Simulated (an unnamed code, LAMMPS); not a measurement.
# Liquid N-methylformamide at 298 K (108 atoms) in motion, part 3 of 4

Aim: follow liquid N-methylformamide at 298 K (108 atoms) for a short time with forces from DFT, then look at structure and electrons in the last frame.

unnamed code; Kohn-Sham DFT, PBE+D3(BJ), PAW (set soft_2), plane waves.

The cell: 24 C, 12 N, 12 O and 60 H. The network of contacts between molecules at the start is that of the classical potential that made the cell. The density was typed from a rule of thumb and may lie off the real one at this temperature. The Brillouin zone is sampled at Γ only, in a cell whose shortest periodic width is 11 Å.

So far, density (g/cm³): step 5 (distances and neighbours late in the run) 1.00.

### 6. Single point at the last frame

The last frame is solved again with fuller output, to read the electronic structure of a thermally displaced geometry.

input.yaml

```yaml
crystal:
  lattice:
    - [10.55022, 0.0, 0.0]
    - [0.0, 10.55022, 0.0]
    - [0.0, 0.0, 10.55022]
  atoms:
    - { symbol: C, position: [0.96408, 0.15791, 0.20204] }
    - { symbol: "N", position: [0.9225, 0.27646, 0.26039] }
    - { symbol: C, position: [0.98989, 0.3834, 0.25804] }
    - { symbol: O, position: [0.0922, 0.39607, 0.21388] }
    - { symbol: H, position: [0.05914, 0.17541, 0.16123] }
    - { symbol: H, position: [0.89742, 0.12783, 0.11875] }
    - { symbol: H, position: [0.98067, 0.07844, 0.27231] }
    - { symbol: H, position: [0.82469, 0.27066, 0.27998] }
    - { symbol: H, position: [0.93662, 0.46434, 0.30612] }
    - { symbol: C, position: [0.68933, 0.94032, 0.00087] }
    - { symbol: "N", position: [0.71489, 0.81427, 0.96708] }
    - { symbol: C, position: [0.68896, 0.7585, 0.85368] }
    - { symbol: O, position: [0.66202, 0.81977, 0.7548] }
    - { symbol: H, position: [0.64871, 0.98963, 0.92416] }
    - { symbol: H, position: [0.77453, 0.00074, 0.0356] }
    - { symbol: H, position: [0.61787, 0.95124, 0.07668] }
    - { symbol: H, position: [0.73938, 0.75606, 0.0457] }
    - { symbol: H, position: [0.69517, 0.65743, 0.86324] }
    - { symbol: C, position: [0.44548, 0.74077, 0.19817] }
    - { symbol: "N", position: [0.40154, 0.75431, 0.06528] }
    - { symbol: C, position: [0.40862, 0.65565, 0.99024] }
    - { symbol: O, position: [0.45334, 0.55204, 0.0176] }
    - { symbol: H, position: [0.5453, 0.71252, 0.20376] }
    - { symbol: H, position: [0.38756, 0.6625, 0.2367] }
    - { symbol: H, position: [0.43385, 0.83696, 0.2421] }
    - { symbol: H, position: [0.35746, 0.83467, 0.04348] }
    - { symbol: H, position: [0.35875, 0.67472, 0.89603] }
    - { symbol: C, position: [0.37954, 0.74419, 0.63256] }
    - { symbol: "N", position: [0.29016, 0.8453, 0.62222] }
    - { symbol: C, position: [0.30477, 0.94629, 0.54637] }
    - { symbol: O, position: [0.38938, 0.94899, 0.46562] }
    - { symbol: H, position: [0.33148, 0.67866, 0.70025] }
    - { symbol: H, position: [0.476, 0.77114, 0.66214] }
    - { symbol: H, position: [0.39429, 0.67964, 0.5495] }
    - { symbol: H, position: [0.22868, 0.86056, 0.69619] }
    - { symbol: H, position: [0.23456, 0.02826, 0.563] }
    - { symbol: C, position: [0.81039, 0.46624, 0.98428] }
    - { symbol: "N", position: [0.73274, 0.45898, 0.09566] }
    - { symbol: C, position: [0.74067, 0.54426, 0.18829] }
    - { symbol: O, position: [0.79587, 0.64235, 0.18157] }
    - { symbol: H, position: [0.89471, 0.52398, 0.00354] }
    - { symbol: H, position: [0.75962, 0.51754, 0.9061] }
    - { symbol: H, position: [0.83311, 0.36868, 0.9568] }
    - { symbol: H, position: [0.68196, 0.38364, 0.10431] }
    - { symbol: H, position: [0.68666, 0.50661, 0.27509] }
    - { symbol: C, position: [0.41975, 0.12619, 0.16483] }
    - { symbol: "N", position: [0.4923, 0.1018, 0.28493] }
    - { symbol: C, position: [0.59464, 0.17569, 0.31063] }
    - { symbol: O, position: [0.6445, 0.26032, 0.25505] }
    - { symbol: H, position: [0.33411, 0.18045, 0.18391] }
    - { symbol: H, position: [0.39395, 0.04336, 0.11027] }
    - { symbol: H, position: [0.47836, 0.17967, 0.0963] }
    - { symbol: H, position: [0.46266, 0.02848, 0.34439] }
    - { symbol: H, position: [0.62087, 0.14255, 0.40754] }
    - { symbol: C, position: [0.2274, 0.36824, 0.50161] }
    - { symbol: "N", position: [0.29616, 0.39248, 0.38217] }
    - { symbol: C, position: [0.42096, 0.43623, 0.37982] }
    - { symbol: O, position: [0.49002, 0.44539, 0.46842] }
    - { symbol: H, position: [0.18165, 0.27846, 0.48465] }
    - { symbol: H, position: [0.1577, 0.44162, 0.52426] }
    - { symbol: H, position: [0.3014, 0.36711, 0.57428] }
    - { symbol: H, position: [0.25198, 0.36218, 0.30302] }
    - { symbol: H, position: [0.45484, 0.44926, 0.28075] }
    - { symbol: C, position: [0.0759, 0.63083, 0.85229] }
    - { symbol: "N", position: [0.12338, 0.5455, 0.95155] }
    - { symbol: C, position: [0.17918, 0.43455, 0.91504] }
    - { symbol: O, position: [0.20878, 0.40658, 0.80492] }
    - { symbol: H, position: [0.14364, 0.62932, 0.77608] }
    - { symbol: H, position: [0.06092, 0.72865, 0.88532] }
    - { symbol: H, position: [0.99292, 0.58906, 0.80755] }
    - { symbol: H, position: [0.09805, 0.55762, 0.04583] }
    - { symbol: H, position: [0.22276, 0.38655, 0.99725] }
    - { symbol: C, position: [0.95958, 0.19214, 0.82529] }
    - { symbol: "N", position: [0.89459, 0.07255, 0.79337] }
    - { symbol: C, position: [0.96247, 0.96638, 0.7621] }
    - { symbol: O, position: [0.07823, 0.95596, 0.76685] }
    - { symbol: H, position: [0.02651, 0.22647, 0.75174] }
    - { symbol: H, position: [0.02154, 0.19022, 0.91276] }
    [... 24 atom lines left out ...]
    - { symbol: O, position: [0.62546, 0.23604, 0.8655] }
    - { symbol: H, position: [0.3261, 0.02902, 0.90471] }
    - { symbol: H, position: [0.48381, 0.03181, 0.88876] }
    - { symbol: H, position: [0.40592, 0.05832, 0.75284] }
    - { symbol: H, position: [0.3205, 0.26659, 0.8558] }
    - { symbol: H, position: [0.50124, 0.38876, 0.85584] }
kpoints:
  mp_grid: { grid: [1, 1, 1] }
hamiltonian:
  xc: pbe
  dispersion: d3bj
scf:
  occupations: { method: gaussian, width: 0.025 }
output:
  forces: true
  stress: true
  populations: true
  dos:
    method: { smearing: { sigma: 0.1 } }
    de: 0.1
    projected: { site_lists: { C: [C], H: [H], "N": ["N"], O: [O] } }
  eigenvalues: true
  write_density: true
  write_potential: true
  volumetric_format: npy
  elf: true
```

Run with:

```bash
dft run input.yaml --threads 4 --pin off --max-ram 8192MiB --backend cpu --events-out ev --progress --plain --runs-dir out
```

Numbers of over 12 decimals in the logs are rounded to 6 here.

The program printed:

```text
[...]
Crystal: 108 atoms, lattice volume = 1174.315 Å³
Basis set: ecut = 420 eV, 22983 PW (Γ), exchange–correlation on 144×144×144 points (8 copies of the dense FFT grid, shifted against one another)
Bands: 252, of which v1, the nominal top of the filled ones, is band 144 counted from 1 (143 counted from 0)
Symmetry: 1 space group operations
[...]
k-points: 1
[...]
SCF iter   1: F=—  HF=-18402.586037 eV  |F-HF|=—  |Δ(HF+E_count)|=         —  Δρ=6.54e-3  dr2=4.42e-1  ethr=1.77e-3  ⟨swp⟩=6.0  Hψ=1168  notcnv=0  defer=22
[...]
SCF iter  11: F=-18402.509597 eV  HF=-18402.509597 eV  |F-HF|=2.02e-8  |Δ(HF+E_count)|=   8.07e-8  Δρ=9.36e-7  dr2=1.54e-8  ethr=3.47e-11  ⟨swp⟩=18.0  Hψ=2052  notcnv=0
SCF 1 converged in 11 iterations: F = -18402.509597 eV  dr2 = 1.54e-8
[...]
WARN: The input density's exchange-correlation potential varies sharply where the density is thin. Do not read a vacuum level from v_tot or v_xc, or from such a field of the output density. On a cell that repeats whose density bears no net charge and no dipole along the vacuum's axis use v_es (v_loc + v_h of the components); [...]
SCF converged after 11 iterations
Free energy (F): -18402.509597 eV
[...]
Internal energy: -18402.509597 eV  (E = F + TS)
E sigma→0 (E₀):  -18402.509597 eV
Fermi energy:    1.135488 eV
[...]
--- Forces (eV/Å), atoms counted from 1 ---
  atom   1  C      0.47322556    -0.45235563    -0.97239577
  atom   2  N     -1.71014878    -2.22884559    -0.07840161
  atom   3  C     -4.14088689     0.71721270     1.96234681
  atom   4  O      3.90974340     0.54365636    -1.77369576
  atom   5  H     -0.30478646    -0.11597834    -0.07399838
  atom   6  H      1.00798057     0.39084471     1.56881362
  atom   7  H     -0.61444804     0.72103248    -0.57470034
  atom   8  H      0.91516350     0.91886173     0.06591099
  atom   9  H      0.39537652    -0.54291465    -0.31828282
  atom  10  C      0.87335427     1.99041947     1.58664083
  atom  11  N      0.56838119    -1.92706006     1.42783480
  atom  12  C     -0.18271657     2.69355574    -0.56043227
  atom  13  O      0.28351692    -1.10401156     1.25039139
  atom  14  H     -0.27996509     0.75905119    -1.32124813
[...]
atom 107  H      0.36712297     0.49729495    -0.33128407
  atom 108  H      0.33716542     0.66131633    -0.08101172
  max |Σ_I F_I| component: 6.31e-5 eV/Å
--- Stress (GPa, compression-positive) ---
        0.761893       0.246008      -0.090553
        0.246008      -0.097256       0.023819
       -0.090552       0.023821       0.555209
  P = ⅓ Tr σ = 0.4066 GPa (4.066 kbar)
--- Band table (eV) ---
[...]
--- Löwdin populations: 108 sites ---
  site symbol       q [e]
     0      C      4.3302
     1      N      5.2616
     2      C      3.6640
[...]
107      H      0.8143
  spilling = 0.013748 (of n_electrons = 288.000000)
```

The job ended after 9.9 s (4 threads of Arm Neoverse V2, shared host; peak memory 1.2 GiB; 38 s of CPU time).

The program notes that the exchange-correlation potential is rough where the density is thin.

Numbers from this run:

* free energy: -18402.5096 eV
* free energy per atom: -170.3936 eV/atom
* SCF cycles: 11
* pressure: 0.4066 GPa
* r.m.s. force component: 1.078 eV/Å
* longest force: 5.916 eV/Å
* Fermi energy: 1.135 eV
* gap (highest filled to lowest empty level): 4.272 eV
* spilling of the projection: 0.01375

Neighbours are counted within 1.34 Å (H-C), 1.27 Å (H-N), 1.79 Å (C-N), 1.68 Å (C-O), the cutoffs taken from the dynamics.

Length of the force by element and coordination:

| element | coordination | atoms | mean length of the force (eV/Å) | spread | least | most |
| --- | --- | --- | --- | --- | --- | --- |
| C | all | 24 | 2.25 | 1.57 | 0.360 | 5.92 |
| C | 3 | 12 | 3.21 | 1.64 | 0.399 | 5.92 |
| C | 4 | 12 | 1.30 | 0.663 | 0.360 | 2.69 |
| H | all | 60 | 0.917 | 0.504 | 0.145 | 2.77 |
| N | all | 12 | 1.89 | 0.813 | 0.463 | 3.02 |
| O | all | 12 | 2.04 | 1.55 | 0.511 | 4.33 |

Löwdin charges by element and coordination (they lack the spilled electrons, 0.037 e an atom on average):

| element | coordination | atoms | mean charge (e) | spread | least | most |
| --- | --- | --- | --- | --- | --- | --- |
| C | all | 24 | -0.0116 | 0.333 | -0.368 | 0.336 |
| C | 3 | 12 | 0.321 | 0.0114 | 0.295 | 0.336 |
| C | 4 | 12 | -0.344 | 0.015 | -0.368 | -0.319 |
| H | all | 60 | 0.212 | 0.0598 | 0.118 | 0.347 |
| N | all | 12 | -0.265 | 0.0192 | -0.297 | -0.240 |
| O | all | 12 | -0.444 | 0.0142 | -0.461 | -0.416 |

Density of states as counts of states in windows of 1 eV (from the Fermi level), total and the larger projections:

| from (eV) | to (eV) | total | C p | H s | O p | N p | C s |
| --- | --- | --- | --- | --- | --- | --- | --- |
| -18 | -15 | 0.0 | 0.0 | 0.0 | 0.0 | 0.0 | 0.0 |
| -15 | -14 | 13.8 | 1.0 | 3.3 | 0.1 | 3.4 | 5.6 |
| -14 | -13 | 10.2 | 0.7 | 2.5 | 0.0 | 2.3 | 4.2 |
| -13 | -12 | 0.0 | 0.0 | 0.0 | 0.0 | 0.0 | 0.0 |
| -12 | -11 | 15.0 | 1.7 | 3.5 | 0.7 | 5.4 | 1.9 |
| -11 | -10 | 12.7 | 2.8 | 3.0 | 0.7 | 3.3 | 1.6 |
| -10 | -9 | 20.3 | 8.0 | 4.8 | 1.5 | 4.0 | 1.3 |
| -9 | -8 | 7.9 | 2.5 | 1.0 | 2.1 | 1.6 | 0.1 |
| -8 | -7 | 41.7 | 15.8 | 5.7 | 8.6 | 8.5 | 0.3 |
| -7 | -6 | 35.0 | 13.7 | 7.0 | 9.0 | 3.4 | 0.1 |
| -6 | -5 | 35.3 | 16.4 | 8.1 | 7.9 | 1.9 | 0.1 |
| -5 | -4 | 0.1 | 0.1 | 0.0 | 0.0 | 0.0 | 0.0 |
| -4 | -3 | 8.1 | 0.4 | 0.9 | 4.0 | 2.5 | 0.0 |
| -3 | -2 | 39.8 | 1.7 | 4.1 | 21.0 | 12.0 | 0.1 |
| -2 | -1 | 0.1 | 0.0 | 0.0 | 0.0 | 0.1 | 0.0 |
| -1 | 2 | 0.0 | 0.0 | 0.0 | 0.0 | 0.0 | 0.0 |
| 2 | 3 | 21.3 | 10.0 | 1.8 | 4.2 | 2.8 | 0.5 |
| 3 | 4 | 16.0 | 3.6 | 4.3 | 1.2 | 1.0 | 1.3 |
| 4 | 5 | 20.6 | 2.7 | 6.6 | 0.3 | 0.5 | 1.6 |

Between -24 and -18 eV lie 48 more states.

The levels nearest the highest filled one (over half full), pooled over k-points and spins:

| level less the highest filled one (eV) | occupation |
| --- | --- |
| -0.296 | 2 |
| -0.266 | 2 |
| -0.199 | 2 |
| -0.104 | 2 |
| -0.0634 | 2 |
| 0 | 2 |
| 4.27 | 0 |
| 4.46 | 0 |
| 4.59 | 0 |
| 4.60 | 0 |
| 4.67 | 0 |
| 4.73 | 0 |

Electrostatic potential energy in the bc plane at fractional x = 0.406, with atoms of N and C and H and O within 0.2 Å of it. With pseudopotentials it is smooth inside the atoms' cores, unlike the true potential.

Ten even steps from '_' (-49 eV) to '@' (6 eV), each cell a mean:
```
@@@@@@@@@@@@@@@@@@@@@@@@@@@@@@@@####--____==%%@@@@@@@@@@@@@@
@@%%####%%##++++%%@@@@@@@@@@@@@@@@@@%%++++##@@@@@@@@@@@@@@@@
%%==....**--____==%%@@@@@@@@@@@@@@@@@@%%%%%%@@@@@@@@@@@@@@@@
##::____==--____++%%@@@@@@@@@@@@@@@@@@@@@@@@@@@@@@@@@@@@@@@@
%%++--==##%%####%%@@@@@@@@@@@@@@@@@@@@@@@@@@@@@@@@@@@@@@@@@@
%%--::%%@@@@@@@@@@@@@@@@@@@@@@@@@@@@@@@@@@@@@@@@@@@@@@@@@@@@
@@****%%@@@@@@@@@@@@@@@@@@@@@@@@@@@@@@@@@@@@%%@@@@@@@@@@@@@@
@@@@@@@@@@@@@@@@@@@@@@@@@@@@@@@@@@@@@@@@%%**==++%%@@@@@@@@@@
@@@@@@@@@@@@@@@@@@@@@@@@@@@@@@@@@@@@@@@@##::__..**@@@@@@@@@@
@@@@@@@@@@@@@@@@@@@@@@@@@@@@@@@@@@@@@@%%##==::==##@@@@@@@@@@
@@@@@@@@@@@@@@@@@@@@@@@@@@@@@@@@@@@@@@##::++%%%%@@@@@@@@%%@@
%%@@@@@@@@@@@@@@@@@@@@@@@@@@@@@@@@@@@@%%##%%@@@@@@@@@@**====
**@@@@@@@@@@@@@@@@@@@@@@%%%%%%@@@@@@@@@@@@@@@@@@@@@@%%--__..
%%@@@@@@@@@@@@@@@@@@@@%%==--++%%@@@@@@@@@@@@@@@@@@@@@@**----
@@@@@@@@@@@@@@@@@@@@@@**____..##@@@@@@@@@@@@@@@@@@@@@@@@@@@@
@@%%@@@@@@@@@@@@@@@@@@##--..==%%@@@@@@@@@@@@@@@@@@@@@@@@@@@@
@@@@@@@@@@@@@@@@@@@@@@@@%%##%%@@@@@@@@@@@@@@@@@@@@@@@@@@@@@@
@@@@%%%%%%@@@@@@@@@@@@@@@@%%%%@@@@@@@@**++####%%##**%%@@@@@@
@@@@##++++##@@@@@@@@@@@@@@@@@@@@@@@@@@**====::==##**%%@@@@@@
@@%%==____--%%@@@@@@@@@@@@@@@@@@@@@@@@@@%%==..==##@@@@@@@@@@
##====....++%%@@@@@@@@@@@@@@@@@@@@@@@@@@%%##++**%%@@@@@@@@@@
##--**####%%@@@@@@@@@@@@@@@@@@@@@@@@@@@@%%==__..++%%@@@@@@@@
@@%%@@@@@@@@@@@@@@@@@@@@@@@@@@%%****##++++::____--##%%@@@@@@
@@@@@@@@@@@@@@@@@@@@@@@@@@@@@@##==--::____----==##%%@@@@@@@@
```
Columns run along b (10.6 Å; values clipped at the 3rd and 97th percentile), rows up along c (10.6 Å). Atoms in or near the plane, at fractional coordinates: N at (0.75, 0.07), C at (0.66, 0.99), H at (0.66, 0.24), O at (0.95, 0.47), H at (0.68, 0.55), C at (0.13, 0.16), H at (0.04, 0.11), C at (0.44, 0.38), C at (0.08, 0.85), N at (0.22, 0.87), H at (0.06, 0.75).

(Part 3 of 4 ends here.)

[Logs are printed without paths, hosts, clocks, repeated set-up lines and the standing remarks that a program may print on its own settings, such as how far it seeks lower states.]

[Hosts, paths, dates, database ids (printed as entryN), source tags and the programs' standing remarks are cut or masked in the printed files.]
